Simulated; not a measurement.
Computed results, one entry a study.

```json
{"subject": "MnAg2PbO4, from a guessed structure to a relaxed one", "lattice_ang": [[-2.6224, 2.6224, 4.8159], [2.6224, -2.6224, 4.8159], [2.6224, 2.6224, -4.8159]], "atoms": [["Pb", 1.0, 1.0, 1.0], ["Ag", 0.75, 0.25, 0.5], ["Ag", 0.25, 0.75, 0.5], ["Mn", 0.5, 0.5, 1.0], ["O", 0.5948, 0.5948, 0.3934], ["O", 0.2014, 0.2014, 0.6066], ["O", 0.7986, 0.4052, 0.0], ["O", 0.4052, 0.7986, 0.0]], "method": "DFT, PBE, plane-wave PAW, files of the set soft_1, scalar-relativistic, ferromagnetic start, cell and ions relaxed at zero pressure; PAW set soft_1 (and 1 further level or step)", "program": "unnamed code", "settings_of_one_run": "cutoff 420 eV, 8×8×8 k-mesh, Fermi-Dirac occupations, smearing width 0.05 eV, collinear spin, PAW set soft 1, starting moments 0 0 0 4 0 0 0 0 μB", "cost": "2 runs, 8.5 min in all on 4 threads of Arm Neoverse V1, shared host (the runs of this entry)", "notes": "The run is spin-polarised, with a total moment of 2.75 μB a cell (absolute 2.95). Bands cross the Fermi level, so it is a metal or semimetal at this level. Spin-orbit coupling is left out, which can matter for elements this heavy.", "results": {"space_group_relaxed": "I-42m", "conventional_cell": "a = 5.245, b = 5.245, c = 9.632 Å; α = 90.0°, β = 90.0°, γ = 90.0°", "volume_per_atom": "16.56 Å³ (guess 14.73)", "total_moment": "2.75 μB in the cell of 8 atoms"}}
```

[Logs are printed without paths, hosts, clocks, repeated set-up lines and the standing remarks that a program may print on its own settings, such as how far it seeks lower states.]

[Hosts, paths, dates, database ids (printed as entryN), source tags and the programs' standing remarks are cut or masked in the printed files.]
